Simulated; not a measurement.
```json
{"subject": "SnTe2 monolayer (2H): the cell at rest", "lattice_ang": [[3.7162, -0.0, 0.0], [-1.8581, 3.2183, 0.0], [0.0, 0.0, 32.5772]], "atoms": [["Sn", 0.3333, 0.6667, 0.307], ["Te", 0.6667, 0.3333, 0.3723], ["Te", 0.6667, 0.3333, 0.2416]], "method": "DFT PBEsol, scalar-relativistic, plane waves, PAW", "program": "unnamed code", "settings_of_one_run": "cutoff 420 eV, 15×15×1 k-mesh, Methfessel-Paxton occupations, smearing width 0.15 eV", "cost": "4 runs, 62 s in all on 8 threads of Arm Neoverse V2, shared host (the runs of this entry)", "notes": "Values taken over the cell’s volume include its vacuum. Spin-orbit coupling is left out, which can matter for the heavy elements here. The starting cell was built on a prototype and not taken from a measurement.", "results": {"space_group_after_relaxation_within_0p01_a": "P-6m2", "lattice_constant_a": "3.716 Å", "lattice_constant_b": "3.716 Å", "area_per_atom": "3.99 Å²"}}
```

[Logs are printed without paths, hosts, clocks, repeated set-up lines and the standing remarks that a program may print on its own settings, such as how far it seeks lower states.]

[Hosts, paths, dates, database ids (printed as entryN), source tags and the programs' standing remarks are cut or masked in the printed files.]
